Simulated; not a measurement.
# How settings change the result for amorphous carbon (208 atoms), part 2 of 3

Aim: see how far forces, energy and pressure of amorphous carbon (208 atoms) move when the settings change, and what each change costs. A setting counts as converged where the r.m.s. difference of forces stays under 1 % of the r.m.s. force.

Kohn-Sham DFT, PBE, PAW (set soft_2), plane waves.

The cell: 208 C. The quench rate of 200 K/ps far exceeds what a furnace or splat quench reaches. The starting topology of bonds comes from the classical model. Only the Γ point is sampled in the main run, in a cell whose shortest periodic width is 12 Å.

So far. Step 3 (Cutoff 200 eV): Forces differ from the reference by 377 meV/Å r.m.s., 24 % of their size, far over a tolerance of 1 %; the energy by +1587 meV/atom and the pressure by +24 GPa. The setting is coarser than the default on purpose. Step 4 (Dispersion D4): Forces differ from the reference by 28 meV/Å r.m.s., 1.8 % of their size; the pressure by -3.7 GPa. The program warns that the dispersion model switches parameters near this geometry, so part of the change in forces and pressure may be an artefact.

## Step 5: Support functions low

The cell is solved in localised support functions.

This step: Kohn-Sham DFT, PBE, PAW (set soft_2), localised support functions (low).

input.yaml reads:

```yaml
crystal:
  lattice:
    - [11.6422, 0.0, 0.0]
    - [0.0, 11.6422, 0.0]
    - [0.0, 0.0, 11.6422]
  atoms:
    [... the 208 atom lines of step 2 ...]
kpoints:
  mp_grid: { grid: [1, 1, 1] }
hamiltonian:
  xc: pbe
scf:
  occupations: { method: fermi_dirac, width: 0.025 }
  eigensolver: { kind: { support_functions: { accuracy: low } } }
  max_iter: 150
output:
  forces: true
  stress: true
  populations: true
  dos:
    method: { smearing: { sigma: 0.08 } }
    de: 0.1
    projected: { site_lists: { C: [C] } }
  eigenvalues: true
```

Started as:

```
dft run input.yaml --threads 8 --pin off --max-ram 15872MiB --backend cpu --events-out ev --progress --plain --runs-dir out
```

The log of the run:

```text
Warning: scf.eigensolver.kind.support_functions: disabling space-group detection — the functions' gradient is summed over unrotated k-points, so no spatial operation reduces the k-mesh or symmetrises the density; time reversal is kept, so that k and −k are solved as one point where they differ and the mesh holds both, and exact exchange and, on two spinor components, a DFT+U term hold to it where the run has them: [...]
settings of this run that can trade accuracy for cost: scf.eigensolver.kind.support_functions; scf.eigensolver.kind.support_functions.accuracy: low [...]
[...]
Crystal: 208 atoms, lattice volume = 1577.993 Å³
Basis set: ecut = 420 eV, 31031 PW (Γ), exchange–correlation on 160×160×160 points (8 copies of the dense FFT grid, shifted against one another)
Bands: 500, of which v1, the nominal top of the filled ones, is band 416 counted from 1 (415 counted from 0)
Symmetry: 1 space group operations
k-points: 1
[...]
SCF iter   1: F=—  HF=-51973.903459 eV  |F-HF|=—  |Δ(HF+E_count)|=         —  Δρ=1.05e-1  dr2=1.71e2  ethr=1.00e-1
[...]
SCF iter  13: F=—  HF=-51978.780162 eV  |F-HF|=—  |Δ(HF+E_count)|=   2.09e-3  Δρ=4.65e-5  dr2=6.53e-5  ethr=4.37e-8  κ⁻¹=2.5e-4(r=7)
SCF iter  14: F=-51978.781900 eV  HF=-51978.781908 eV  |F-HF|=7.41e-6  |Δ(HF+E_count)|=   1.75e-3  Δρ=2.62e-5  dr2=2.17e-5  ethr=7.85e-9
SCF 1 converged in 14 iterations: F = -51978.812005 eV  dr2 = 2.17e-5
[...]
output.dos: on the support functions the solved levels are converged up to 2.322 eV from the Fermi level, so that the curves end at 1.787 eV, below the run's highest bands: a larger scf.n_extra_bands or scf.max_iter (beside forces or a stress its default or more) can extend them
SCF converged after 14 iterations
Stability not checked: this state was not tested for a lower state beside it, because the mixer in use, unlike msr1, does not test its closes by its own steps (another_mixer; see scf.mixing.algorithm and scf.lower_state_search)
Free energy (F): -51978.812005 eV
[...]
Internal energy: -51978.685715 eV  (E = F + TS)
E sigma→0 (E₀):  -51978.748860 eV
Entropy (-TS):   -0.126291 eV (-0.607 meV/atom)
Fermi energy:    9.045599 eV
[...]
Σ components = -51978.812005   (vs F -51978.812005, Δ=0.00e0)
--- Forces (eV/Å), atoms counted from 1 ---
  atom   1  C     -0.95644186     0.37818611    -1.60850239
  atom   2  C      0.78449975    -0.37079405    -0.28405723
  atom   3  C      1.15890322     1.53467251    -1.83953193
  atom   4  C     -0.93651151    -2.39193309    -0.44627677
[...]
atom 208  C      2.65747492     0.88238841     0.47501675
  max |Σ_I F_I| component: 6.14e-3 eV/Å
--- Stress (GPa, compression-positive) ---
       -5.495203       1.980719       2.999885
        1.980710     -12.931996      -1.697317
        2.999880      -1.697321     -13.253446
  P = ⅓ Tr σ = -10.5602 GPa (-105.602 kbar)
--- Band table (eV) ---
[...]
--- Löwdin populations: 208 sites ---
  site symbol       q [e]
     0      C      3.9873
     1      C      3.9380
     2      C      3.9503
[...]
207      C      3.9634
  spilling = 0.007057 (of n_electrons = 832.000000)
[...]
```

Run time: 58 s. Hardware: 8 threads of Intel Xeon 6975P-C (Granite Rapids), shared host; peak memory 3.4 GiB.

The program notes that the band table was not solved further than the SCF left it and it switched symmetry off.

Keys that differ from the reference: support_functions.accuracy = "low" and scf.max_iter = 150.

Forces differ from the reference by 1.0 meV/Å r.m.s., 0.064 % of their size, well within a tolerance of 1 %; the energy by -3.4 meV/atom and the pressure by -0.025 GPa. It took 58 s and 14 cycles; the reference's time can't be set against it, since the two runs asked for unlike analyses.

## Step 6: Functional r2SCAN (500 eV)

The meta-GGA r2SCAN uses the kinetic energy density as well as the density and its gradient. Besides, the cutoff goes from 420 to 500 eV.

This step: Kohn-Sham DFT, r2SCAN, PAW (set soft_2), plane waves.

input.yaml, as its differences from that of step 5:

```diff
@@ -10,7 +10,5 @@
 hamiltonian:
-  xc: pbe
+  xc: r2scan
 scf:
   occupations: { method: fermi_dirac, width: 0.025 }
-  eigensolver: { kind: { support_functions: { accuracy: low } } }
-  max_iter: 150
 output:
```

The log of the run:

```text
[...]
Crystal: 208 atoms, lattice volume = 1577.993 Å³
Basis set: ecut = 500 eV, 40099 PW (Γ), exchange–correlation on 360×360×360 points (64 copies of the dense FFT grid, shifted against one another)
Bands: 624, of which v1, the nominal top of the filled ones, is band 416 counted from 1 (415 counted from 0)
Symmetry: 1 space group operations
[...]
k-points: 1
[...]
SCF iter   1: F=—  HF=-52116.265405 eV  |F-HF|=—  |Δ(HF+E_count)|=         —  Δρ=1.71e-2  dr2=7.28e0  dr2_τ=3.01e1  ethr=1.77e-3  ⟨swp⟩=6.0  Hψ=2743  notcnv=0  defer=95
[...]
SCF iter  15: F=—  HF=-52119.211466 eV  |F-HF|=—  |Δ(HF+E_count)|=   4.95e-8  Δρ=1.93e-6  dr2=1.25e-7  dr2_τ=1.06e-8  ethr=8.38e-11  ⟨swp⟩=2.0  Hψ=452  notcnv=0  defer=182
SCF iter  16: F=-52119.211466 eV  HF=-52119.211466 eV  |F-HF|=9.61e-9  |Δ(HF+E_count)|=  5.17e-10  Δρ=8.67e-7  dr2=2.40e-8  dr2_τ=1.83e-9  ethr=1.20e-11  ⟨swp⟩=16.0  Hψ=3499  notcnv=0
SCF 1 converged in 16 iterations: F = -52119.211466 eV  dr2 = 2.40e-8
[...]
SCF converged after 16 iterations
Free energy (F): -52119.211466 eV
[...]
Internal energy: -52119.098543 eV  (E = F + TS)
E sigma→0 (E₀):  -52119.155005 eV
Entropy (-TS):   -0.112923 eV (-0.543 meV/atom)
Fermi energy:    9.028224 eV
[...]
Σ components = -52119.211466   (vs F -52119.211466, Δ=0.00e0)
--- Forces (eV/Å), atoms counted from 1 ---
  atom   1  C     -0.85694634     0.43133647    -1.74143385
  atom   2  C      0.83841333    -0.50653001    -0.25655480
  atom   3  C      1.06712067     1.71108592    -1.90021726
  atom   4  C     -0.91561460    -2.57813288    -0.50061836
[...]
atom 208  C      2.83101749     0.84986282     0.44904893
  max |Σ_I F_I| component: 1.61e-4 eV/Å
--- Stress (GPa, compression-positive) ---
       -8.732880       1.885428       3.273882
        1.885428     -16.731772      -1.809919
        3.273882      -1.809919     -16.880098
  P = ⅓ Tr σ = -14.1149 GPa (-141.149 kbar)
--- Band table (eV) ---
[...]
--- Löwdin populations: 208 sites ---
  site symbol       q [e]
     0      C      3.9889
     1      C      3.9294
     2      C      3.9466
[...]
207      C      3.9623
  spilling = 0.007282 (of n_electrons = 832.000000)
```

It took 32 s on 8 threads; peak memory 5.3 GiB; 3.9 min of CPU time.

Forces differ from the reference by 103 meV/Å r.m.s., 6.5 % of their size; the pressure by -3.6 GPa. It took 32 s and 16 cycles; the reference's time can't be set against it, since the two runs asked for unlike analyses.

## Step 7: Support functions medium

The cell is solved in localised support functions.

This step: Kohn-Sham DFT, PBE, PAW (set soft_2), localised support functions (medium).

input.yaml, the sections that differ from step 6:

```yaml
hamiltonian:
  xc: pbe
scf:
  occupations: { method: fermi_dirac, width: 0.025 }
  eigensolver: { kind: { support_functions: { accuracy: medium } } }
  max_iter: 150
output:
  forces: true
  stress: true
  populations: true
  dos:
    method: { smearing: { sigma: 0.1 } }
    de: 0.1
    projected: { site_lists: { C: [C] } }
  eigenvalues: true
# crystal, kpoints: as in step 6
```

The log of the run:

```text
[...]
Crystal: 208 atoms, lattice volume = 1577.993 Å³
Basis set: ecut = 420 eV, 31031 PW (Γ), exchange–correlation on 160×160×160 points (8 copies of the dense FFT grid, shifted against one another)
Bands: 500, of which v1, the nominal top of the filled ones, is band 416 counted from 1 (415 counted from 0)
Symmetry: 1 space group operations
k-points: 1
[...]
SCF iter   1: F=—  HF=-51973.903459 eV  |F-HF|=—  |Δ(HF+E_count)|=         —  Δρ=1.05e-1  dr2=1.71e2  ethr=1.00e-1
[...]
SCF iter  16: F=—  HF=-51978.784705 eV  |F-HF|=—  |Δ(HF+E_count)|=   1.30e-3  Δρ=1.58e-5  dr2=8.91e-6  ethr=1.33e-9  κ⁻¹=7.9e-4(r=7)
SCF iter  17: F=-51978.785852 eV  HF=-51978.785852 eV  |F-HF|=6.59e-7  |Δ(HF+E_count)|=   1.15e-3  Δρ=6.43e-6  dr2=1.41e-6  ethr=1.07e-9
SCF 1 converged in 17 iterations: F = -51978.812040 eV  dr2 = 1.41e-6
[...]
SCF converged after 17 iterations
[...]
Free energy (F): -51978.812040 eV
[...]
Internal energy: -51978.685726 eV  (E = F + TS)
E sigma→0 (E₀):  -51978.748883 eV
Entropy (-TS):   -0.126313 eV (-0.607 meV/atom)
Fermi energy:    9.045572 eV
[...]
Σ components = -51978.812040   (vs F -51978.812040, Δ=0.00e0)
--- Forces (eV/Å), atoms counted from 1 ---
  atom   1  C     -0.95629265     0.37853857    -1.60838471
  atom   2  C      0.78460374    -0.37086590    -0.28400774
  atom   3  C      1.15891765     1.53464237    -1.83971048
  atom   4  C     -0.93630903    -2.39199447    -0.44624294
[...]
atom 208  C      2.65742484     0.88243648     0.47511759
  max |Σ_I F_I| component: 6.49e-3 eV/Å
--- Stress (GPa, compression-positive) ---
       -5.496075       1.980475       2.999731
        1.980465     -12.932549      -1.697327
        2.999726      -1.697330     -13.254063
  P = ⅓ Tr σ = -10.5609 GPa (-105.609 kbar)
--- Band table (eV) ---
[...]
--- Löwdin populations: 208 sites ---
  site symbol       q [e]
     0      C      3.9873
     1      C      3.9380
     2      C      3.9503
[...]
207      C      3.9635
  spilling = 0.007057 (of n_electrons = 832.000000)
[...]
```

The job ended after 69 s (8 threads; peak memory 3.4 GiB).

Keys that differ from the reference: support_functions.accuracy = "medium" and scf.max_iter = 150.

Forces differ from the reference by 0.99 meV/Å r.m.s., 0.063 % of their size, well within a tolerance of 1 %; the energy by -3.4 meV/atom and the pressure by -0.025 GPa. It took 69 s and 17 cycles; the reference's time can't be set against it, since the two runs asked for unlike analyses.

## Step 8: Norm-conserving potentials (1116 eV)

Another set of potentials is tried, to see how much of the result hangs on them. Both sets freeze the same number of core electrons. Besides, the cutoff goes from 420 to 1116 eV.

This step: Kohn-Sham DFT, PBE, norm-conserving pseudopotentials, plane waves.

input.yaml, the sections that differ from step 7:

```yaml
hamiltonian:
  xc: pbe
  pseudopotentials: { kind: nc }
scf:
  occupations: { method: fermi_dirac, width: 0.025 }
output:
  forces: true
  stress: true
  populations: true
  dos:
    method: { smearing: { sigma: 0.15 } }
    de: 0.1
    projected: { site_lists: { C: [C] } }
  eigenvalues: true
# crystal, kpoints: as in step 7
```

The log of the run:

```text
[...]
Crystal: 208 atoms, lattice volume = 1577.993 Å³
Basis set: ecut = 1115.666836 eV, 133579 PW (Γ), exchange–correlation on 256×256×256 points (8 copies of the dense FFT grid, shifted against one another)
Bands: 624, of which v1, the nominal top of the filled ones, is band 416 counted from 1 (415 counted from 0)
Symmetry: 1 space group operations
[...]
k-points: 1
[...]
SCF iter   1: F=—  HF=-33975.047112 eV  |F-HF|=—  |Δ(HF+E_count)|=         —  Δρ=1.20e-1  dr2=2.03e2  ethr=3.10e-3  ⟨swp⟩=7.0  Hψ=3289  notcnv=0  defer=106
[...]
SCF iter  19: F=—  HF=-33903.473295 eV  |F-HF|=—  |Δ(HF+E_count)|=   5.51e-8  Δρ=1.95e-6  dr2=1.25e-7  ethr=7.63e-11  ⟨swp⟩=2.0  Hψ=685  notcnv=0  defer=178
SCF iter  20: F=-33903.473295 eV  HF=-33903.473295 eV  |F-HF|=4.51e-8  |Δ(HF+E_count)|=   6.05e-9  Δρ=1.38e-6  dr2=6.85e-8  ethr=1.20e-11  ⟨swp⟩=18.0  Hψ=4697  notcnv=0
SCF 1 converged in 20 iterations: F = -33903.473295 eV  dr2 = 6.85e-8
SCF converged after 20 iterations
Free energy (F): -33903.473295 eV
[...]
Internal energy: -33903.346598 eV  (E = F + TS)
E sigma→0 (E₀):  -33903.409946 eV
Entropy (-TS):   -0.126697 eV (-0.609 meV/atom)
Fermi energy:    9.073490 eV
[...]
Σ components = -33903.473295   (vs F -33903.473295, Δ=0.00e0)
--- Forces (eV/Å), atoms counted from 1 ---
  atom   1  C     -0.96019723     0.38127693    -1.61221898
  atom   2  C      0.78828848    -0.37254934    -0.28390285
  atom   3  C      1.16287468     1.53350442    -1.84342388
  atom   4  C     -0.93966009    -2.39557057    -0.44573056
[...]
atom 208  C      2.65826921     0.88019243     0.47985374
  max |Σ_I F_I| component: 3.45e-5 eV/Å
--- Stress (GPa, compression-positive) ---
       -5.573323       1.984777       3.006811
        1.984777     -13.022106      -1.706407
        3.006811      -1.706407     -13.335688
  P = ⅓ Tr σ = -10.6437 GPa (-106.437 kbar)
--- Band table (eV) ---
[...]
--- Löwdin populations: 208 sites ---
  site symbol       q [e]
     0      C      3.9858
     1      C      3.9390
     2      C      3.9505
[...]
207      C      3.9615
  spilling = 0.007310 (of n_electrons = 832.000000)
```

Elapsed: 56 s, on 8 threads; peak memory 8.5 GiB; 6.7 min of CPU time.

Forces differ from the reference by 4.0 meV/Å r.m.s., 0.26 % of their size; the pressure by -0.11 GPa. It took 56 s and 20 cycles; the reference's time can't be set against it, since the two runs asked for unlike analyses.

## Step 9: K-mesh 2×2×2

A denser mesh tests the sampling of the Brillouin zone.

This step: Kohn-Sham DFT, PBE, PAW (set soft_2), plane waves.

input.yaml, the sections that differ from step 8:

```yaml
kpoints:
  mp_grid: { grid: [2, 2, 2] }
hamiltonian:
  xc: pbe
output:
  forces: true
  stress: true
  populations: true
  dos:
    method: { smearing: { sigma: 0.1 } }
    de: 0.1
    projected: { site_lists: { C: [C] } }
  eigenvalues: true
# crystal, scf: as in step 8
```

The log of the run:

```text
[...]
Crystal: 208 atoms, lattice volume = 1577.993 Å³
Basis set: ecut = 420 eV, 31031 PW (Γ), exchange–correlation on 160×160×160 points (8 copies of the dense FFT grid, shifted against one another)
Bands: 624, of which v1, the nominal top of the filled ones, is band 416 counted from 1 (415 counted from 0)
Symmetry: 1 space group operations
[...]
k-points: 8
[...]
SCF iter   1: F=—  HF=-51978.674525 eV  |F-HF|=—  |Δ(HF+E_count)|=         —  Δρ=1.57e-2  dr2=8.07e0  ethr=1.77e-3  ⟨swp⟩=6.0  Hψ=20839  notcnv=0  defer=1153
[...]
SCF iter   9: F=—  HF=-51977.699993 eV  |F-HF|=—  |Δ(HF+E_count)|=   5.87e-7  Δρ=4.15e-6  dr2=7.34e-7  ethr=6.38e-10  ⟨swp⟩=2.6  Hψ=6198  notcnv=0  defer=1445
SCF iter  10: F=-51977.699993 eV  HF=-51977.699993 eV  |F-HF|=3.01e-8  |Δ(HF+E_count)|=   8.94e-8  Δρ=1.55e-6  dr2=9.52e-8  ethr=1.20e-11  ⟨swp⟩=15.2  Hψ=30528  notcnv=0
SCF 1 converged in 10 iterations: F = -51977.699993 eV  dr2 = 9.52e-8
[...]
SCF converged after 10 iterations
Free energy (F): -51977.699993 eV
[...]
Internal energy: -51977.602074 eV  (E = F + TS)
E sigma→0 (E₀):  -51977.651034 eV
Entropy (-TS):   -0.097918 eV (-0.471 meV/atom)
Fermi energy:    9.056361 eV
[...]
Σ components = -51977.699993   (vs F -51977.699993, Δ=0.00e0)
--- Forces (eV/Å), atoms counted from 1 ---
  atom   1  C     -1.05823758     0.13658791    -1.65770680
  atom   2  C      0.71455875    -0.43176708    -0.52055954
  atom   3  C      1.19275934     1.48493313    -1.90035127
  atom   4  C     -1.06266710    -2.23988472    -0.50504209
[...]
atom 208  C      2.69482699     0.94982610     0.35669268
  max |Σ_I F_I| component: 5.14e-5 eV/Å
--- Stress (GPa, compression-positive) ---
       -5.306581       1.833813       3.131045
        1.833812     -12.826110      -1.614983
        3.131046      -1.614983     -13.458557
  P = ⅓ Tr σ = -10.5304 GPa (-105.304 kbar)
--- Band table (eV; the first three rows and the last of 8) ---
[...]
--- Löwdin populations: 208 sites ---
  site symbol       q [e]
     0      C      3.9895
     1      C      3.9382
     2      C      3.9491
[...]
207      C      3.9622
  spilling = 0.007070 (of n_electrons = 832.000000)
```

It took 2.2 min on 8 threads; peak memory 11 GiB; 16 min of CPU time.

The program notes that it cut back its work space to fit the memory limit.

Forces differ from the reference by 94 meV/Å r.m.s., 6.0 % of their size, far over a tolerance of 1 %; the energy by +2.0 meV/atom. It took 2.2 min and 10 cycles; the reference's time can't be set against it, since the two runs asked for unlike analyses. This is the tighter run, so the reference isn't converged in this setting (nor is this run shown to be).

## Step 10: Cutoff 600 eV

A higher cutoff tests whether the basis of the reference is converged. It goes from 420 to 600 eV.

input.yaml, the sections that differ from step 9:

```yaml
kpoints:
  mp_grid: { grid: [1, 1, 1] }
output:
  forces: true
  stress: true
  populations: intrinsic
  dos:
    method: { smearing: { sigma: 0.08 } }
    de: 0.1
    projected: { site_lists: { C: [C] } }
  eigenvalues: true
basis:
  ecutwfc: "600 eV"
# crystal, hamiltonian, scf: as in step 9
```

The log of the run:

```text
[...]
Crystal: 208 atoms, lattice volume = 1577.993 Å³
Basis set: ecut = 600 eV, 52515 PW (Γ), exchange–correlation on 192×192×192 points (8 copies of the dense FFT grid, shifted against one another)
Bands: 624, of which v1, the nominal top of the filled ones, is band 416 counted from 1 (415 counted from 0)
Symmetry: 1 space group operations
[...]
k-points: 1
[...]
SCF iter   1: F=—  HF=-51979.649478 eV  |F-HF|=—  |Δ(HF+E_count)|=         —  Δρ=1.56e-2  dr2=7.17e0  ethr=1.77e-3  ⟨swp⟩=6.0  Hψ=2509  notcnv=0  defer=173
[...]
SCF iter  10: F=—  HF=-51978.717671 eV  |F-HF|=—  |Δ(HF+E_count)|=   1.16e-7  Δρ=2.22e-6  dr2=1.69e-7  ethr=1.18e-10  ⟨swp⟩=3.0  Hψ=851  notcnv=0  defer=178
SCF iter  11: F=-51978.717671 eV  HF=-51978.717671 eV  |F-HF|=1.44e-8  |Δ(HF+E_count)|=   1.70e-8  Δρ=9.52e-7  dr2=3.25e-8  ethr=1.20e-11  ⟨swp⟩=15.0  Hψ=3469  notcnv=0
SCF 1 converged in 11 iterations: F = -51978.717671 eV  dr2 = 3.25e-8
[...]
SCF converged after 11 iterations
Free energy (F): -51978.717671 eV
[...]
Internal energy: -51978.591185 eV  (E = F + TS)
E sigma→0 (E₀):  -51978.654428 eV
Entropy (-TS):   -0.126486 eV (-0.608 meV/atom)
Fermi energy:    9.045792 eV
[...]
Σ components = -51978.717671   (vs F -51978.717671, Δ=0.00e0)
--- Forces (eV/Å), atoms counted from 1 ---
  atom   1  C     -0.95701476     0.37976367    -1.60798571
  atom   2  C      0.78418527    -0.37017966    -0.28474469
  atom   3  C      1.15919287     1.53443405    -1.83953571
  atom   4  C     -0.93670303    -2.39121740    -0.44641899
[...]
atom 208  C      2.65696647     0.88293641     0.47486078
  max |Σ_I F_I| component: 2.08e-5 eV/Å
--- Stress (GPa, compression-positive) ---
       -5.487021       1.981348       2.997958
        1.981348     -12.921780      -1.697291
        2.997958      -1.697290     -13.244619
  P = ⅓ Tr σ = -10.5511 GPa (-105.511 kbar)
--- Band table (eV) ---
[...]
--- intrinsic populations: 208 sites ---
  site symbol       q [e]
     0      C      4.0161
     1      C      3.9641
     2      C      3.9814
[...]
207      C      3.9888
  spilling = 0.000000 (of n_electrons = 832.000000)
```

Run time: 20 s. Hardware: 8 threads; peak memory 4.2 GiB.

Forces differ from the reference by 0.75 meV/Å r.m.s., 0.048 % of their size, well within a tolerance of 1 %; the energy by -2.9 meV/atom.

[end of part 2 of 3]

[Logs are printed without paths, hosts, clocks, repeated set-up lines and the standing remarks that a program may print on its own settings, such as how far it seeks lower states.]

[Hosts, paths, dates, database ids (printed as entryN), source tags and the programs' standing remarks are cut or masked in the printed files.]
